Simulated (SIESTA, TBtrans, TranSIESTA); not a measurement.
# Transport through Nb chain with one bond drawn out by 2.0 Å, part 4 of 5

How does Nb chain with one bond drawn out by 2.0 Å carry current as the voltage rises? The current runs along the third cell vector; the first and last atoms are layers of the leads.

SIESTA 5.4.2, TranSIESTA 5.4.2 and TBtrans 5.4.2; PBEsol, numerical atomic orbitals (SZP), PseudoDojo norm-conserving files converted to PSML; Green functions with half-infinite leads (the session's first sound run).

So far, transmission at the Fermi level: step 4 (T(E) at 0 V, case first run) 0.846; step 6 (bias 0.2 V) 0.844. Also open channels of the lead: step 4 6.00.

**8. Transmission and current under bias, bias 0.4 V**

This step: PBEsol, numerical atomic orbitals (SZP), PseudoDojo norm-conserving files converted to PSML; open system by non-equilibrium Green functions (TBtrans 5.4.2).

Input file TBT.fdf:

```
TS.Voltage 0.4 eV
%block TBT.k
  1 0 0 0.0
  0 1 0 0.0
  0 0 1 0.0
%endblock TBT.k
%block TBT.Contour.line
  from -2.0125 eV to 2.0125 eV
  delta 0.025 eV
  method mid-rule
%endblock TBT.Contour.line
TBT.T.Bulk true
TBT.DOS.Gf true
TBT.T.Eig 3
TBT.Elecs.Eta 0.0001 eV
TBT.DOS.A true
TBT.Current.Orb true
%include DEV.fdf
```

Launch:

```
$ OMP_NUM_THREADS=1 mpirun -n 4 tbtrans TBT.fdf > main.tbt0.4.out
```

Log:

```text
[set-up: chosen lines alone; mixer, timer, moment and ruler lines and repeats of a warning are left out throughout]
                           *  WELCOME TO TBtrans  *
reinit: Reading from file TBT.fdf
reinit: System Label: DEV
tbt: Number of transport k-points = 1
tbt: Electronic temperature (reference)             =  300.0000 K
tbt: Voltage                                        =    0.4000 Volts
tbt:           >> Electrodes <<
tbt: >> Left
tbt:   Chemical shift                               =    0.200000 eV
tbt:   Electronic temperature                       =  300.000000 K
[...]
tbt:   Chemical shift                               =   -0.200000 eV
tbt:   Electronic temperature                       =  300.000000 K
tbt:   Electrode self-energy imaginary Eta          =  0.1000E-03 eV
ts:              >> TBtrans contour <<
 Left principal cell is perfect!
 Right principal cell is perfect!
Region (4): [A]-device
  [ 5 -- 8 ]
  [ 1 -- 4 ]
  [ 5 -- 7 ]
  [ 9 -- 12 ]
  [ 6 -- 8 ]
Region (3): [TRI] device region
tbt: [memory] sum of electrode and sparse: 528.750 kB
tbt: Estimated file size of DEV.TBT.nc: 1.338 MB
[...]
Currents (ensure entire Fermi function window):
Left -> Right, V [V] / I [A]: 0.400000     V / 0.130009E-04 A
Left -> Right, V [V] / P [W]: 0.400000     V / -.256908E-05 W
```

The job ended after 1.4 s (4 MPI ranks of Arm Neoverse V1, shared host; peak memory 0.19 GiB).

One spin; bias 0.4 V. Transmission against energy, zero at the mean Fermi level:

```
energy (eV)  transmission
     -2.000        0.0965
     -1.800         0.141
     -1.600         0.215
     -1.400         0.309
     -1.200         0.474
     -1.000         0.589
     -0.800         0.677
     -0.600         0.740
     -0.400         0.782
     -0.200         0.812
      0.000         0.840
      0.200         0.863
      0.400         0.882
      0.600         0.903
      0.800         0.925
      1.000         0.947
      1.200         0.967
      1.400         0.984
      1.575         0.992
      1.600         0.991
      1.800         0.964
      2.000         0.972
```

The current is 26.0 μA for both spins, so I/V is 0.839 G0. TBtrans prints one spin, half of that. By hand: Landauer's sum over the window from -0.2 to 0.2 eV: T at five even points is 0.812, 0.826, 0.840, 0.852, 0.863, Simpson's rule gives a mean of 0.839, and I ≈ 77.48 µS × 0.839 × 0.4 V = 26.0 μA, with sharp Fermi edges.

**9. The open system under bias, bias 0.6 V**

This step: PBEsol, numerical atomic orbitals (SZP), PseudoDojo norm-conserving files converted to PSML; open system by non-equilibrium Green functions (TranSIESTA 5.4.2).

The bias moves on to 0.6 V from the last converged density.

Input file DEV.fdf:

```
SystemLabel DEV
NumberOfAtoms 12
NumberOfSpecies 1
%block ChemicalSpeciesLabel
  1 41 Nb
%endblock ChemicalSpeciesLabel
LatticeConstant 1.0 Ang
%block LatticeVectors
  9.000000 0.000000 0.000000
  0.000000 9.000000 0.000000
  0.000000 0.000000 30.200000
%endblock LatticeVectors
AtomicCoordinatesFormat Ang
%block AtomicCoordinatesAndAtomicSpecies
  4.500000 4.500000 1.175000 1
  4.500000 4.500000 3.525000 1
  4.500000 4.500000 5.875000 1
  4.500000 4.500000 8.225000 1
  4.500000 4.500000 10.575000 1
  4.500000 4.500000 12.925000 1
  4.500000 4.500000 17.275000 1
  4.500000 4.500000 19.625000 1
  4.500000 4.500000 21.975000 1
  4.500000 4.500000 24.325000 1
  4.500000 4.500000 26.675000 1
  4.500000 4.500000 29.025000 1
%endblock AtomicCoordinatesAndAtomicSpecies
XC.Functional GGA
XC.Authors PBEsol
PAO.BasisSize SZP
PAO.EnergyShift 0.01 Ry
PAO.SplitNorm 0.15
Mesh.Cutoff 300 Ry
ElectronicTemperature 300 K
Spin non-polarized
MaxSCFIterations 120
SCF.MustConverge true
SCF.DM.Tolerance 0.002
SCF.H.Tolerance 0.03 eV
TS.SCF.DM.Tolerance 0.0001
TS.SCF.H.Tolerance 3.675e-04 Ry
SCF.Mixer.Method Pulay
SCF.Mixer.Weight 0.1
SCF.Mixer.History 4
WriteMullikenPop 1
%block kgrid.MonkhorstPack
  1 0 0 0.0
  0 1 0 0.0
  0 0 5 0.0
%endblock kgrid.MonkhorstPack
%block TS.Elecs
  Left
  Right
%endblock TS.Elecs
%block TS.Elec.Left
  HS ELEC.TSHS
  DM-init bulk
  chemical-potential Left
  semi-inf-direction -A3
  electrode-position 1
  bulk true
  Eta 0.0001 eV
  Out-of-core true
  tbt.Out-of-core false
%endblock TS.Elec.Left
%block TS.Elec.Right
  HS ELEC.TSHS
  DM-init bulk
  chemical-potential Right
  semi-inf-direction +A3
  electrode-position end -1
  bulk true
  Eta 0.0001 eV
  Out-of-core true
  tbt.Out-of-core false
%endblock TS.Elec.Right
%block TS.ChemPots
  Left
  Right
%endblock TS.ChemPots
%block TS.ChemPot.Left
  mu V/2
  contour.eq
    begin
      C-Left
      T-Left
    end
%endblock TS.ChemPot.Left
%block TS.Contour.C-Left
  part circle
  from -80.0 eV + V/2 to -10 kT + V/2
  points 40
  method g-legendre
%endblock TS.Contour.C-Left
%block TS.Contour.T-Left
  part tail
  from prev to inf
  points 10
  method g-fermi
%endblock TS.Contour.T-Left
%block TS.ChemPot.Right
  mu -V/2
  contour.eq
    begin
      C-Right
      T-Right
    end
%endblock TS.ChemPot.Right
%block TS.Contour.C-Right
  part circle
  from -80.0 eV - V/2 to -10 kT - V/2
  points 40
  method g-legendre
%endblock TS.Contour.C-Right
%block TS.Contour.T-Right
  part tail
  from prev to inf
  points 10
  method g-fermi
%endblock TS.Contour.T-Right
TS.Elecs.Neglect.Principal true
TS.Contours.Eq.Pole 2.5 eV
%block TS.Contours.nEq
  neq
%endblock TS.Contours.nEq
%block TS.Contour.nEq.neq
  part line
  from -|V|/2 - 5 kT to |V|/2 + 5 kT
  delta 0.02 eV
  method mid-rule
%endblock TS.Contour.nEq.neq
SaveElectrostaticPotential true
DM.UseSaveDM true
SolutionMethod transiesta
TS.Voltage 0.6 eV
TS.SCF.dQ.Converge false
TS.Contours.nEq.Eta 0.005 eV
```

Launch:

```
$ OMP_NUM_THREADS=1 mpirun -n 4 siesta DEV.fdf > main.scf0.6.out
```

Log:

```text
[...]
initatomlists: Number of atoms, orbitals, and projectors:     12   156   216
siesta: k-grid: Number of k-points = 3
ts: Voltage                                         =    0.6000 Volts
Attempting to read DM, EDM from TSDE file... Succeeded...
InitMesh: MESH = 96 x 96 x 320 = 2949120
[...]
iscf     Eharris(eV)        E_KS(eV)     FreeEng(eV)     dDmax    Ef(eV) dHmax(eV)
[...]
ts-scf:   17   -25910.168878   -25910.178479   -25910.178479  0.000365 -3.674675  0.013428
ts-q:    51.106    51.131     0.911    51.131     0.872  0.190E-01
[...]
ts-q:    51.106    51.131     0.911    51.131     0.872  0.188E-01
ts-scf:   20   -25910.185703   -25910.181662   -25910.181662  0.000089 -3.674675  0.002163
[...]
SCF Convergence by DM+H criterion
max |DM_out - DM_in|         :     0.0000894374
max |H_out - H_in|      (eV) :     0.0021632909
     Q(TS) - Q(dev)          :     0.0188055740
SCF cycle converged after 20 iterations
Total charge                  [Q]  :    156.01881
Excess charge                [dQ]  :  1.88056E-02
siesta:         Total =  -20254.066435
siesta:         Fermi =      -3.674675
dhscf: Vacuum level (max, mean) =    0.230670   -0.094773 eV
Job completed
```

Elapsed: 22 s, on 4 MPI ranks; peak memory 1.1 GiB.

The potential energy less that at 0 V, bias 0.6 V oscillates, so the rows of the table below give means over windows of 1 Å about each position, cut where the curve ends. Its maxima inside the range that stand out by 2 % of the span (Å: eV): 8.4: 0.317, 10.5: 0.313, 12.9: 0.344, 18.5: -0.210, 20.6: -0.278, 25.4: -0.288. Its minima: 5.2: 0.283, 9.5: 0.270, 11.7: 0.200, 17.2: -0.342, 19.7: -0.310, 21.9: -0.324.

Electrostatic, mean over the points within 1.5 Å of the atoms' projections. Potential energy less that at 0 V, bias 0.6 V against z; means over each step:

```
z (Å)  potential energy less that at 0 V, bias 0.6 V (eV)
    0                                               0.299
    1                                               0.296
    2                                               0.292
    3                                               0.288
    4                                               0.285
    5                                               0.283
    6                                               0.284
    7                                               0.292
    8                                               0.309
    9                                               0.292
   10                                               0.289
   11                                               0.267
   12                                               0.237
   13                                               0.328
   14                                               0.172
   15                                              3.0e-4
   16                                              -0.152
   17                                              -0.317
   18                                              -0.266
   19                                              -0.253
   20                                              -0.297
   21                                              -0.293
   22                                              -0.319
   23                                              -0.302
   24                                              -0.292
   25                                              -0.288
   26                                              -0.288
   27                                              -0.290
   28                                              -0.294
   29                                              -0.297
   30                                              -0.300
```

The open region is not held to a fixed charge; it ends 0.019 electron over neutrality, which is small.

**10. Transmission and current under bias, bias 0.6 V**

This step: PBEsol, numerical atomic orbitals (SZP), PseudoDojo norm-conserving files converted to PSML; open system by non-equilibrium Green functions (TBtrans 5.4.2).

Edit TBT.fdf of step 8 so:

```diff
@@ -1,2 +1,2 @@
-TS.Voltage 0.4 eV
+TS.Voltage 0.6 eV
 %block TBT.k
```

Launch:

```
$ OMP_NUM_THREADS=1 mpirun -n 4 tbtrans TBT.fdf > main.tbt0.6.out
```

Log:

```text
[set-up: chosen lines alone; mixer, timer, moment and ruler lines and repeats of a warning are left out throughout]
                           *  WELCOME TO TBtrans  *
reinit: Reading from file TBT.fdf
reinit: System Label: DEV
tbt: Number of transport k-points = 1
tbt: Electronic temperature (reference)             =  300.0000 K
tbt: Voltage                                        =    0.6000 Volts
tbt:           >> Electrodes <<
tbt: >> Left
tbt:   Chemical shift                               =    0.300000 eV
tbt:   Electronic temperature                       =  300.000000 K
[...]
tbt:   Chemical shift                               =   -0.300000 eV
tbt:   Electronic temperature                       =  300.000000 K
tbt:   Electrode self-energy imaginary Eta          =  0.1000E-03 eV
ts:              >> TBtrans contour <<
 Left principal cell is perfect!
 Right principal cell is perfect!
Region (4): [A]-device
  [ 5 -- 8 ]
  [ 1 -- 4 ]
  [ 5 -- 7 ]
  [ 9 -- 12 ]
  [ 6 -- 8 ]
Region (3): [TRI] device region
tbt: [memory] sum of electrode and sparse: 528.750 kB
tbt: Estimated file size of DEV.TBT.nc: 1.338 MB
[...]
Currents (ensure entire Fermi function window):
Left -> Right, V [V] / I [A]: 0.600000     V / 0.194583E-04 A
Left -> Right, V [V] / P [W]: 0.600000     V / -.573826E-05 W
```

Wall time 1.4 s (4 MPI ranks); peak memory 0.2 GiB.

One spin; bias 0.6 V. Table of transmission by energy, zero at the mean Fermi level:

```csv
energy (eV),transmission
-2.000,0.0961
-1.900,0.117
-1.800,0.142
-1.700,0.179
-1.600,0.217
-1.500,0.258
-1.400,0.306
-1.300,0.360
-1.200,0.427
-1.100,0.541
-1.000,0.593
-0.900,0.636
-0.800,0.674
-0.700,0.706
-0.600,0.734
-0.500,0.758
-0.400,0.778
-0.300,0.795
-0.200,0.811
-0.100,0.824
0.000,0.838
0.100,0.852
0.200,0.864
0.300,0.874
0.400,0.885
0.500,0.895
0.600,0.906
0.700,0.916
0.800,0.927
0.900,0.938
1.000,0.948
1.100,0.958
1.200,0.967
1.300,0.976
1.400,0.982
1.475,0.984
1.500,0.984
1.600,0.973
1.700,0.959
1.800,0.964
1.900,0.968
2.000,0.972
```

The current is 38.9 μA for both spins, so I/V is 0.837 G0. TBtrans prints one spin, half of that. By hand: Landauer's sum over the window from -0.3 to 0.3 eV: T at five even points is 0.795, 0.818, 0.838, 0.858, 0.874, Simpson's rule gives a mean of 0.837, and I ≈ 77.48 µS × 0.837 × 0.6 V = 38.9 μA, with sharp Fermi edges.

**11. Transmission and current under bias, bias 0.8 V**

The self-consistent run for this step, of the same form as before, is left out; it ended after 28 cycles with 0.017 electron out of balance.

Edit TBT.fdf of step 10 so:

```diff
@@ -1,2 +1,2 @@
-TS.Voltage 0.6 eV
+TS.Voltage 0.8 eV
 %block TBT.k
```

Launch:

```
$ OMP_NUM_THREADS=1 mpirun -n 4 tbtrans TBT.fdf > main.tbt0.8.out
```

Log:

```text
[set-up: chosen lines alone; mixer, timer, moment and ruler lines and repeats of a warning are left out throughout]
                           *  WELCOME TO TBtrans  *
reinit: Reading from file TBT.fdf
reinit: System Label: DEV
tbt: Number of transport k-points = 1
tbt: Electronic temperature (reference)             =  300.0000 K
tbt: Voltage                                        =    0.8000 Volts
tbt:           >> Electrodes <<
tbt: >> Left
tbt:   Chemical shift                               =    0.400000 eV
tbt:   Electronic temperature                       =  300.000000 K
[...]
tbt:   Chemical shift                               =   -0.400000 eV
tbt:   Electronic temperature                       =  300.000000 K
tbt:   Electrode self-energy imaginary Eta          =  0.1000E-03 eV
ts:              >> TBtrans contour <<
 Left principal cell is perfect!
 Right principal cell is perfect!
Region (4): [A]-device
  [ 5 -- 8 ]
  [ 1 -- 4 ]
  [ 5 -- 7 ]
  [ 9 -- 12 ]
  [ 6 -- 8 ]
Region (3): [TRI] device region
tbt: [memory] sum of electrode and sparse: 528.750 kB
tbt: Estimated file size of DEV.TBT.nc: 1.338 MB
[...]
Currents (ensure entire Fermi function window):
Left -> Right, V [V] / I [A]: 0.800000     V / 0.259055E-04 A
Left -> Right, V [V] / P [W]: 0.800000     V / -.101182E-04 W
```

It took 1.4 s on 4 MPI ranks; peak memory 0.2 GiB.

One spin; bias 0.8 V. The transmission by energy, zero at the mean Fermi level:

energy (eV), transmission and a bar:
```
   -2.000      0.096 
   -1.800      0.149 ##
   -1.600      0.217 ####
   -1.400      0.304 #######
   -1.200      0.413 ###########
   -1.000      0.602 #################
   -0.800      0.672 ####################
   -0.600      0.728 ######################
   -0.400      0.773 #######################
   -0.200      0.809 ########################
    0.000      0.838 #########################
    0.200      0.865 ##########################
    0.400      0.888 ###########################
    0.600      0.909 ############################
    0.800      0.930 ############################
    1.000      0.950 #############################
    1.200      0.967 ##############################
    1.400      0.977 ##############################
    1.600      0.954 #############################
    1.800      0.964 ##############################
    2.000      0.971 ##############################
```

The current is 51.8 μA for both spins, so I/V is 0.836 G0. TBtrans prints one spin, half of that.

**12. The open system under bias, bias 1 V**

This step: PBEsol, numerical atomic orbitals (SZP), PseudoDojo norm-conserving files converted to PSML; open system by non-equilibrium Green functions (TranSIESTA 5.4.2).

The bias moves on to 1 V from the last converged density.

Edit DEV.fdf of step 9 so:

```diff
@@ -134,3 +134,3 @@
 SolutionMethod transiesta
-TS.Voltage 0.6 eV
+TS.Voltage 1.0 eV
 TS.SCF.dQ.Converge false
```

Launch:

```
$ OMP_NUM_THREADS=1 mpirun -n 4 siesta DEV.fdf > main.scf1.out
```

Log:

```text
[...]
initatomlists: Number of atoms, orbitals, and projectors:     12   156   216
siesta: k-grid: Number of k-points = 3
ts: Voltage                                         =    1.0000 Volts
Attempting to read DM, EDM from TSDE file... Succeeded...
InitMesh: MESH = 96 x 96 x 320 = 2949120
[...]
iscf     Eharris(eV)        E_KS(eV)     FreeEng(eV)     dDmax    Ef(eV) dHmax(eV)
[...]
ts-scf:   27   -25910.106559   -25910.109030   -25910.109030  0.000304 -3.674675  0.008188
ts-q:    51.109    51.131     0.919    51.131     0.856  0.148E-01
[...]
ts-q:    51.109    51.131     0.919    51.131     0.856  0.151E-01
ts-scf:   30   -25910.109689   -25910.110254   -25910.110254  0.000029 -3.674675  0.002954
[...]
SCF Convergence by DM+H criterion
max |DM_out - DM_in|         :     0.0000293108
max |H_out - H_in|      (eV) :     0.0029543875
     Q(TS) - Q(dev)          :     0.0150651798
SCF cycle converged after 30 iterations
Total charge                  [Q]  :    156.01507
Excess charge                [dQ]  :  1.50652E-02
siesta:         Total =  -20253.995027
siesta:         Fermi =      -3.674675
dhscf: Vacuum level (max, mean) =    0.430670   -0.102679 eV
Job completed
```

The job ended after 31 s (4 MPI ranks; peak memory 1.1 GiB).

The potential energy less that at 0 V, bias 1 V oscillates, so the rows of the table below give means over windows of 1 Å about each position, cut where the curve ends. Its maxima inside the range that stand out by 2 % of the span (Å: eV): 8.4: 0.519, 10.5: 0.522, 12.9: 0.572, 18.5: -0.353, 20.6: -0.469. Its minima: 5.6: 0.466, 9.5: 0.443, 11.7: 0.324, 17.2: -0.567, 19.7: -0.516, 21.9: -0.543.

Electrostatic, mean over the points within 1.5 Å of the atoms' projections. Potential energy less that at 0 V, bias 1 V against z; means over each step:

```
z (Å)  potential energy less that at 0 V, bias 1 V (eV)
    0                                             0.498
    1                                             0.493
    2                                             0.485
    3                                             0.478
    4                                             0.471
    5                                             0.467
    6                                             0.468
    7                                             0.480
    8                                             0.507
    9                                             0.478
   10                                             0.480
   11                                             0.441
   12                                             0.388
   13                                             0.543
   14                                             0.273
   15                                           -0.0182
   16                                            -0.266
   17                                            -0.529
   18                                            -0.443
   19                                            -0.424
   20                                            -0.497
   21                                            -0.493
   22                                            -0.534
   23                                            -0.506
   24                                            -0.488
   25                                            -0.481
   26                                            -0.481
   27                                            -0.484
   28                                            -0.489
   29                                            -0.495
   30                                            -0.500
```

The open region is not held to a fixed charge; it ends 0.015 electron over neutrality, which is small.

(Part 4 of 5 ends here.)

[Logs are printed without paths, hosts, clocks, repeated set-up lines and the standing remarks that a program may print on its own settings, such as how far it seeks lower states.]

[Hosts, paths, dates, database ids (printed as entryN), source tags and the programs' standing remarks are cut or masked in the printed files.]

[The hand estimate by Mott's formula is printed only where it lies within 25 % of the full integral.]
